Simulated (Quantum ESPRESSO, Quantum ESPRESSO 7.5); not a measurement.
# 1T-GeS2, 1 layer: parallel layout and speed

Wanted: time, iterations and memory of 1T-GeS2, 1 layer by layout of ranks, pools and threads.

Calculated with Quantum ESPRESSO 7.5; plane-wave DFT, PBE, GBRV ultrasoft pseudopotentials.

## (1) The starting structure

The cell holds 3 atoms: 2 S and 1 Ge. Cell: a = 3.450 Å, b = 3.450 Å, c = 18.789 Å, α = 90.0°, β = 90.0°, γ = 120.0°. It derives from GeS2. Vacuum lies along c.

This sheet is a model structure: its symmetry is held, and its stability is not tested here.

## (2) SCF with pw.x: 4 ranks, 4 pools, 1 thread a rank

The first run is the reference of the series.

The input, c0.in:

```
&control
  prefix = 'c0'
  outdir = './out'
  pseudo_dir = './pseudo'
  calculation = 'scf'
  tprnfor = .true.
/
&system
  ibrav = 0
  nat = 3
  ntyp = 2
  ecutwfc = 40
  ecutrho = 200
  occupations = 'smearing'
  smearing = 'fd'
  degauss = 0.004
  assume_isolated = 'esm'
  esm_bc = 'bc1'
/
&electrons
  conv_thr = 1e-07
  mixing_beta = 0.4
  electron_maxstep = 120
  mixing_mode = 'local-TF'
/
ATOMIC_SPECIES
  S   32.0600  s_pbe_v1.4.uspp.F.UPF
  Ge  72.6300  ge_pbe_v1.4.uspp.F.UPF
CELL_PARAMETERS angstrom
  3.45000000000000 0.00000000000000 0.00000000000000
  -1.72500000000000 2.98778764305631 0.00000000000000
  0.00000000000000 0.00000000000000 18.78885438199983
ATOMIC_POSITIONS crystal
  S   0.666666666667 0.333333333333 -0.047604136624
  Ge  0.000000000000 0.000000000000 0.000000000000
  S   0.333333333333 0.666666666667 0.047604136624
K_POINTS automatic
  12 12 1 0 0 0
```

Launch:

```
$ OMP_NUM_THREADS=1 mpirun -n 4 pw.x -nk 4 -in c0.in > c0.out
```

Output:

```text
Program PWSCF v.7.5 starts
[citation notice left out]

     Parallel version (MPI & OpenMP), running on       4 processor cores
     Number of MPI processes:                 4
     Threads/MPI process:                     1

     MPI processes distributed on     1 nodes
[...]
Current dimensions of program PWSCF are:
     Max number of different atomic species (ntypx) = 10
     Max number of k-points (npk) =  40000
     Max angular momentum in pseudopotentials (lmaxx) =  4
     Message from routine setup:
     using ibrav=0 with symmetry is DISCOURAGED, use correct ibrav instead

     K-points division:     npool     =       4
     Subspace diagonalization in iterative solution of the eigenvalue problem:
     a serial algorithm will be used

     G-vector sticks info
     --------------------
     sticks:   dense  smooth     PW     G-vecs:    dense   smooth      PW
     Sum         583     475    151                62493    44609    7489

     Using Slab Decomposition

     bravais-lattice index     =            0
     lattice parameter (alat)  =       6.5196  a.u.
     unit-cell volume          =    1306.9703 (a.u.)^3
     number of atoms/cell      =            3
     number of atomic types    =            2
     number of electrons       =        26.00
     number of Kohn-Sham states=           17
     kinetic-energy cutoff     =      40.0000  Ry
     charge density cutoff     =     200.0000  Ry
     scf convergence threshold =      1.0E-07
     mixing beta               =       0.4000
     number of iterations used =            8  local-TF  mixing
     Exchange-correlation=  SLA  PW   PBX  PBC
                           (   1   4   3   4   0   0   0)

     Effective Screening Medium Method
     =================================
     Boundary Conditions: Vacuum-Slab-Vacuum
     total charge in unit cell        =   0.0000
     grid points for fit at edges     =        4

     celldm(1)=   6.519555  celldm(2)=   0.000000  celldm(3)=   0.000000
     celldm(4)=   0.000000  celldm(5)=   0.000000  celldm(6)=   0.000000

     crystal axes: (cart. coord. in units of alat)
               a(1) = (   1.000000   0.000000   0.000000 )
               a(2) = (  -0.500000   0.866025   0.000000 )
               a(3) = (   0.000000   0.000000   5.446045 )

     reciprocal axes: (cart. coord. in units 2 pi/alat)
               b(1) = (  1.000000  0.577350 -0.000000 )
               b(2) = (  0.000000  1.154701  0.000000 )
               b(3) = (  0.000000 -0.000000  0.183619 )

     PseudoPot. # 1 for S  read from file:
     ./pseudo/s_pbe_v1.4.uspp.F.UPF
     Pseudo is Ultrasoft + core correction, Zval =  6.0
     Generated by new atomic code, or converted to UPF format
     Using radial grid of  907 points,  6 beta functions with:
                l(1) =   0
                l(2) =   0
                l(3) =   1
                l(4) =   1
                l(5) =   2
                l(6) =   2
     Q(r) pseudized with  8 coefficients,  rinner =    1.300   1.300   1.300
                                                       1.300   1.300

     PseudoPot. # 2 for Ge read from file:
     ./pseudo/ge_pbe_v1.4.uspp.F.UPF
     Pseudo is Ultrasoft + core correction, Zval = 14.0
     Generated by new atomic code, or converted to UPF format
     Using radial grid of  873 points,  6 beta functions with:
                l(1) =   0
                l(2) =   0
                l(3) =   1
                l(4) =   1
                l(5) =   2
                l(6) =   2
     Q(r) pseudized with  8 coefficients,  rinner =    1.400   1.400   1.400
                                                       1.400   1.400

     atomic species   valence    mass     pseudopotential
     S                 6.00    32.06000     S ( 1.00)
     Ge               14.00    72.63000     Ge( 1.00)

     12 Sym. Ops., with inversion, found

   Cartesian axes

     site n.     atom                  positions (alat units)
         1        S      tau(   1) = (   0.5000000   0.2886751  -0.2592543  )
         2        Ge     tau(   2) = (   0.0000000   0.0000000   0.0000000  )
         3        S      tau(   3) = (  -0.0000000   0.5773503   0.2592543  )

     number of k points=    19  Fermi-Dirac smearing, width (Ry)=  0.0040
                       cart. coord. in units 2pi/alat
        k(    1) = (   0.0000000   0.0000000   0.0000000), wk =   0.0138889
        k(    2) = (   0.0000000   0.0962250   0.0000000), wk =   0.0833333
        k(    3) = (   0.0000000   0.1924501   0.0000000), wk =   0.0833333
        k(    4) = (   0.0000000   0.2886751   0.0000000), wk =   0.0833333
        k(    5) = (   0.0000000   0.3849002   0.0000000), wk =   0.0833333
        k(    6) = (   0.0000000   0.4811252   0.0000000), wk =   0.0833333
        k(    7) = (   0.0000000  -0.5773503   0.0000000), wk =   0.0416667
        k(    8) = (   0.0833333   0.1443376   0.0000000), wk =   0.0833333
        k(    9) = (   0.0833333   0.2405626   0.0000000), wk =   0.1666667
        k(   10) = (   0.0833333   0.3367877   0.0000000), wk =   0.1666667
[...]
k(   19) = (   0.3333333   0.5773503   0.0000000), wk =   0.0277778

     Dense  grid:    62493 G-vectors     FFT dimensions: (  30,  30, 160)

     Smooth grid:    44609 G-vectors     FFT dimensions: (  27,  27, 144)

     Estimated max dynamical RAM per process >      98.98 MB

     Estimated total dynamical RAM >     350.16 MB

     Initial potential from superposition of free atoms

     starting charge      25.9991, renormalised to      26.0000

     negative rho (up, down):  2.089E-04 0.000E+00
     Starting wfcs are   17 randomized atomic wfcs

     total cpu time spent up to now is        1.9 secs

     per-process dynamical memory:    49.8 Mb

     Self-consistent Calculation

     iteration #  1     ecut=    40.00 Ry     beta= 0.40
     Davidson diagonalization with overlap
     ethr =  1.00E-02,  avg # of iterations =  8.9

     Threshold (ethr) on eigenvalues was too large:
     Diagonalizing with lowered threshold

     Davidson diagonalization with overlap
     c_bands:  1 eigenvalues not converged
     ethr =  5.37E-04,  avg # of iterations =  9.9

     negative rho (up, down):  1.609E-07 0.000E+00

     total cpu time spent up to now is        3.2 secs

     total energy              =    -261.65193809 Ry
     estimated scf accuracy    <       0.11306992 Ry

     iteration #  2     ecut=    40.00 Ry     beta= 0.40
[...]
total energy              =    -261.62441173 Ry
     estimated scf accuracy    <       0.06149410 Ry

     iteration #  3     ecut=    40.00 Ry     beta= 0.40
[...]
total energy              =    -261.64376369 Ry
     estimated scf accuracy    <       0.00474628 Ry

     iteration #  4     ecut=    40.00 Ry     beta= 0.40
[...]
c_bands:  1 eigenvalues not converged
     c_bands:  1 eigenvalues not converged
[...]
total energy              =    -261.64878099 Ry
     estimated scf accuracy    <       0.00277340 Ry

     iteration #  5     ecut=    40.00 Ry     beta= 0.40
[...]
c_bands:  1 eigenvalues not converged
[...]
total energy              =    -261.64850991 Ry
     estimated scf accuracy    <       0.00213476 Ry

     iteration #  6     ecut=    40.00 Ry     beta= 0.40
[...]
c_bands:  1 eigenvalues not converged
[...]
total energy              =    -261.64864926 Ry
     estimated scf accuracy    <       0.00059972 Ry

     iteration #  7     ecut=    40.00 Ry     beta= 0.40
[...]
c_bands:  1 eigenvalues not converged
     c_bands:  1 eigenvalues not converged
[...]
total energy              =    -261.64891409 Ry
     estimated scf accuracy    <       0.00028821 Ry

     iteration #  8     ecut=    40.00 Ry     beta= 0.40
[...]
c_bands:  1 eigenvalues not converged
[...]
negative rho (up, down):  3.014E-04 0.000E+00

[...]
total energy              =    -261.64881376 Ry
     estimated scf accuracy    <       0.00014698 Ry

     iteration #  9     ecut=    40.00 Ry     beta= 0.40
[...]
c_bands:  1 eigenvalues not converged
[...]
negative rho (up, down):  2.027E-04 0.000E+00

[...]
total energy              =    -261.64885568 Ry
     estimated scf accuracy    <       0.00051880 Ry

     iteration # 10     ecut=    40.00 Ry     beta= 0.40
[...]
negative rho (up, down):  3.195E-04 0.000E+00

[...]
total energy              =    -261.64841629 Ry
     estimated scf accuracy    <       0.00029902 Ry

     iteration # 11     ecut=    40.00 Ry     beta= 0.40
[...]
negative rho (up, down):  2.066E-04 0.000E+00

[...]
total energy              =    -261.64851757 Ry
     estimated scf accuracy    <       0.00019786 Ry

     iteration # 12     ecut=    40.00 Ry     beta= 0.40
[...]
negative rho (up, down):  6.396E-05 0.000E+00

[...]
total energy              =    -261.64836726 Ry
     estimated scf accuracy    <       0.00010184 Ry

     iteration # 13     ecut=    40.00 Ry     beta= 0.40
[...]
negative rho (up, down):  5.668E-05 0.000E+00

[...]
total energy              =    -261.64839603 Ry
     estimated scf accuracy    <       0.00000131 Ry

     iteration # 14     ecut=    40.00 Ry     beta= 0.40
[...]
negative rho (up, down):  3.424E-05 0.000E+00

[...]
total energy              =    -261.64839597 Ry
     estimated scf accuracy    <       0.00000337 Ry

     iteration # 15     ecut=    40.00 Ry     beta= 0.40
[...]
negative rho (up, down):  4.194E-05 0.000E+00

[...]
total energy              =    -261.64837661 Ry
     estimated scf accuracy    <       0.00000068 Ry

     iteration # 16     ecut=    40.00 Ry     beta= 0.40
[...]
negative rho (up, down):  4.587E-05 0.000E+00

[...]
total energy              =    -261.64837852 Ry
     estimated scf accuracy    <       0.00000036 Ry

     iteration # 17     ecut=    40.00 Ry     beta= 0.40
[...]
negative rho (up, down):  5.229E-05 0.000E+00

[...]
total energy              =    -261.64837612 Ry
     estimated scf accuracy    <       0.00000030 Ry

     iteration # 18     ecut=    40.00 Ry     beta= 0.40
[...]
negative rho (up, down):  5.645E-05 0.000E+00

[...]
total energy              =    -261.64837456 Ry
     estimated scf accuracy    <       0.00000018 Ry

     iteration # 19     ecut=    40.00 Ry     beta= 0.40
[...]
negative rho (up, down):  5.267E-05 0.000E+00

[...]
End of self-consistent calculation

          k = 0.0000 0.0000 0.0000 (  5675 PWs)   bands (ev):

   -30.7542 -30.7542 -30.6736 -30.6286 -30.6286 -23.6453 -18.1773 -10.1730
    -8.9008  -8.9008  -8.6486  -8.6486  -6.6818  -4.5627  -2.9248  -1.3948
    -1.3948

          k = 0.0000 0.0962 0.0000 (  5645 PWs)   bands (ev):

   -30.7571 -30.7515 -30.6701 -30.6298 -30.6282 -23.5449 -18.1263 -10.5222
    -9.8722  -9.6964  -8.5091  -7.8780  -6.2314  -3.9676  -2.7282  -1.6145
    -1.3145

          k = 0.0000 0.1925 0.0000 (  5625 PWs)   bands (ev):

   -30.7654 -30.7442 -30.6607 -30.6327 -30.6271 -23.2442 -18.0037 -12.0918
   -10.5255 -10.1929  -8.7842  -7.1686  -5.8659  -3.3959  -2.2933  -0.9919
    -0.9545

          k = 0.0000 0.2887 0.0000 (  5607 PWs)   bands (ev):

   -30.7776 -30.7349 -30.6496 -30.6344 -30.6249 -22.7455 -17.9303 -13.6074
   -11.2161 -10.6689  -8.7955  -6.7437  -6.1606  -3.5268  -1.6994  -0.1516
    -0.0009

          k = 0.0000 0.3849 0.0000 (  5562 PWs)   bands (ev):

   -30.7903 -30.7264 -30.6472 -30.6276 -30.6218 -22.0598 -18.1803 -14.5831
   -11.7304 -11.2881  -8.5549  -6.7774  -6.5718  -3.7586  -1.1044   0.6131
     1.0261

          k = 0.0000 0.4811 0.0000 (  5560 PWs)   bands (ev):

   -30.7998 -30.7207 -30.6492 -30.6189 -30.6188 -21.2301 -18.9166 -14.8697
   -12.0467 -11.8292  -8.2124  -7.3606  -6.5308  -3.9505  -0.8082   1.0311
     2.1274

[...]
the Fermi energy is    -5.1160 ev

!    total energy              =    -261.64837518 Ry
     estimated scf accuracy    <       0.00000003 Ry
     smearing contrib. (-TS)   =      -0.00000006 Ry
     internal energy E=F+TS    =    -261.64837512 Ry

     The total energy is F=E-TS. E is the sum of the following terms:
     one-electron contribution =     278.00602468 Ry
     hartree contribution      =    -132.48297170 Ry
     xc contribution           =     -75.83930275 Ry
     ewald contribution        =    -331.33212536 Ry

     convergence has been achieved in  19 iterations

     negative rho (up, down):  5.267E-05 0.000E+00

     Forces acting on atoms (cartesian axes, Ry/au):

     atom    1 type  1   force =     0.00000000    0.00000000   -0.24578654
     atom    2 type  2   force =    -0.00000000    0.00000000    0.00000000
     atom    3 type  1   force =     0.00000000    0.00000000    0.24578654

     Total force =     0.347595     Total SCF correction =     0.000250

[...]
=------------------------------------------------------------------------------=
   JOB DONE.
=------------------------------------------------------------------------------=
```

Run time: 15 s. Hardware: 4 MPI ranks of AMD EPYC 9R45, shared host; peak memory 0.55 GiB; 59 s of CPU time.

Read from the output:

* free energy: -3559.9075 eV
* Fermi energy: -5.116 eV
* valence top, on the run's zero: -5.820 eV
* conduction bottom, on the run's zero: -4.563 eV
* gap by band count: 1.257 eV
* vacuum line at the lower end of the cell, over the valence top: 5.820 eV
* vacuum line at the upper end of the cell, over the valence top: 5.820 eV

Electrostatic potential energy of an electron; zero at the highest filled level of the SCF mesh. Table of potential energy, planar mean by z:

z (Å), potential energy, planar mean (eV) and a bar from the least value:
```
     -9.0        5.8 ##############################
     -8.5        5.8 ##############################
     -8.0        5.8 ##############################
     -7.5        5.8 ##############################
     -7.0        5.8 ##############################
     -6.5        5.8 ##############################
     -6.0        5.8 ##############################
     -5.5        5.8 ##############################
     -5.0        5.8 ##############################
     -4.5        5.8 ##############################
     -4.0        5.8 ##############################
     -3.5        5.8 ##############################
     -3.0        5.7 ##############################
     -2.5        5.5 #############################
     -2.0        4.2 ############################
     -1.5       -1.5 ###################
     -1.0      -12.5 ###
     -0.5      -14.6 
      0.0      -11.5 #####
      0.5      -14.6 
      1.0      -12.5 ###
      1.5       -1.5 ###################
      2.0        4.2 ############################
      2.5        5.5 #############################
      3.0        5.7 ##############################
      3.5        5.8 ##############################
      4.0        5.8 ##############################
      4.5        5.8 ##############################
      5.0        5.8 ##############################
      5.5        5.8 ##############################
      6.0        5.8 ##############################
      6.5        5.8 ##############################
      7.0        5.8 ##############################
      7.5        5.8 ##############################
      8.0        5.8 ##############################
      8.5        5.8 ##############################
      9.0        5.8 ##############################
```

The program's own clock; routines nest. Time by routine:

| routine | wall time (s) | calls |
| --- | --- | --- |
| PWSCF | 14.27 | 1 |
| electrons | 12.18 | 1 |
| c_bands | 6.8 | 20 |
| cegterg | 5.31 | 100 |
| h_psi | 4.45 | 801 |
| fftw | 4.05 | 12912 |
| vloc_psi | 3.86 | 801 |
| sum_band | 2.05 | 20 |
| init_run | 1.85 | 1 |
| mix_rho | 1.65 | 20 |
| ffts | 1.41 | 2030 |
| newd | 1.29 | 20 |
| hinit0 | 0.83 | 1 |
| fft | 0.65 | 270 |

The vacuum levels are read from the outermost 0.7 Å of the cell on either side.

The run needed 19 iterations to bring the estimated error under 1e-07 Ry; the largest force on any atom, held or free, is 6.32 eV/Å, so this geometry is far from relaxed and its levels are not those of the real material.

Inside the slab this potential holds the local part of the pseudopotentials, which can be repulsive at the nuclei; only its value in the vacuum has a meaning of its own.

## (3) SCF with pw.x: 4 ranks, 2 pools, 1 thread a rank

c1.in, as its differences from the input of step 2:

```diff
@@ -1,3 +1,3 @@
 &control
-  prefix = 'c0'
+  prefix = 'c1'
   outdir = './out'
```

Launch:

```
$ OMP_NUM_THREADS=1 mpirun -n 4 pw.x -nk 2 -in c1.in > c1.out
```

Output:

```text
[banner, memory and clock lines left out]
Program PWSCF v.7.5 starts
[...]
Message from routine setup:
[...]
number of electrons       =        26.00
     number of Kohn-Sham states=           17
     kinetic-energy cutoff     =      40.0000  Ry
     charge density cutoff     =     200.0000  Ry
[...]
number of k points=    19  Fermi-Dirac smearing, width (Ry)=  0.0040
[...]
Dense  grid:    62493 G-vectors     FFT dimensions: (  30,  30, 160)
[...]
negative rho (up, down):  2.089E-04 0.000E+00
     Starting wfcs are   17 randomized atomic wfcs
[...]
negative rho (up, down):  1.593E-07 0.000E+00
[...]
estimated scf accuracy    <       0.11305747 Ry
[...]
estimated scf accuracy    <       0.06149800 Ry
[...]
estimated scf accuracy    <       0.00440801 Ry
[...]
estimated scf accuracy    <       0.00247760 Ry
[...]
estimated scf accuracy    <       0.00195550 Ry
[...]
estimated scf accuracy    <       0.00056802 Ry
[...]
estimated scf accuracy    <       0.00033710 Ry
[...]
negative rho (up, down):  3.647E-04 0.000E+00
[...]
estimated scf accuracy    <       0.00014095 Ry
[...]
negative rho (up, down):  3.159E-04 0.000E+00
[...]
estimated scf accuracy    <       0.00061680 Ry
[...]
negative rho (up, down):  1.958E-04 0.000E+00
[...]
estimated scf accuracy    <       0.00046498 Ry
[...]
negative rho (up, down):  2.054E-04 0.000E+00
[...]
estimated scf accuracy    <       0.00018475 Ry
[...]
negative rho (up, down):  5.528E-05 0.000E+00
[...]
estimated scf accuracy    <       0.00009262 Ry
[...]
negative rho (up, down):  5.219E-05 0.000E+00
[...]
estimated scf accuracy    <       0.00000093 Ry
[...]
negative rho (up, down):  3.324E-05 0.000E+00
[...]
estimated scf accuracy    <       0.00000512 Ry
[...]
negative rho (up, down):  5.294E-05 0.000E+00
[...]
estimated scf accuracy    <       0.00000144 Ry
[...]
negative rho (up, down):  4.741E-05 0.000E+00
[...]
estimated scf accuracy    <       0.00000441 Ry
[...]
negative rho (up, down):  4.602E-05 0.000E+00
[...]
estimated scf accuracy    <       0.00000168 Ry
[...]
negative rho (up, down):  5.058E-05 0.000E+00
[...]
estimated scf accuracy    <       0.00000137 Ry
[...]
negative rho (up, down):  4.982E-05 0.000E+00
[...]
estimated scf accuracy    <       0.00000059 Ry
[...]
negative rho (up, down):  5.070E-05 0.000E+00
[...]
estimated scf accuracy    <       0.00000061 Ry
[...]
negative rho (up, down):  5.412E-05 0.000E+00
[...]
estimated scf accuracy    <       0.00000044 Ry
[...]
negative rho (up, down):  5.266E-05 0.000E+00
[...]
the Fermi energy is    -5.1172 ev
!    total energy              =    -261.64837513 Ry
     estimated scf accuracy    <       0.00000007 Ry
     smearing contrib. (-TS)   =      -0.00000006 Ry
     internal energy E=F+TS    =    -261.64837507 Ry
[...]
one-electron contribution =     278.00665116 Ry
     hartree contribution      =    -132.48367068 Ry
     xc contribution           =     -75.83923019 Ry
     ewald contribution        =    -331.33212536 Ry
     convergence has been achieved in  22 iterations
     negative rho (up, down):  5.266E-05 0.000E+00
[...]
Total force =     0.347677     Total SCF correction =     0.000249
[...]
```

Run time: 16 s. Hardware: 4 MPI ranks; peak memory 0.46 GiB.

Numbers from this step:

| Property | Result |
| --- | --- |
| Fermi energy | -5.117 eV |
| valence top, on the run's zero | -5.821 eV |
| conduction bottom, on the run's zero | -4.564 eV |
| vacuum line at the lower end of the cell, over the valence top | 5.821 eV |
| vacuum line at the upper end of the cell, over the valence top | 5.821 eV |

The program's own clock; routines nest. Time by routine:

| routine | wall time (s) | calls |
| --- | --- | --- |
| PWSCF | 15.47 | 1 |
| electrons | 14.47 | 1 |
| c_bands | 9.14 | 23 |
| cegterg | 7.91 | 230 |
| h_psi | 6.36 | 1758 |
| fftw | 6.14 | 29760 |
| vloc_psi | 5.65 | 1758 |
| sum_band | 2.6 | 23 |
| newd | 1.4 | 23 |
| mix_rho | 1.11 | 23 |
| ffts | 0.92 | 2403 |
| init_run | 0.79 | 1 |
| calbec | 0.47 | 2028 |
| h_psi:calbec | 0.36 | 1758 |

Counted from each run's own zero (the valence top), the vacuum level differs from the first run's by +1 meV.

[end of part 1 of 3]

[Logs are printed without paths, hosts, clocks, repeated set-up lines and the standing remarks that a program may print on its own settings, such as how far it seeks lower states.]

[Hosts, paths, dates, database ids (printed as entryN), source tags and the programs' standing remarks are cut or masked in the printed files.]

[Maps of the electrostatic potential energy from the unnamed code leave out the sawtooth potential of an applied field or a dipole correction, so their vacuum need not be flat; planar profiles and work functions include it.]
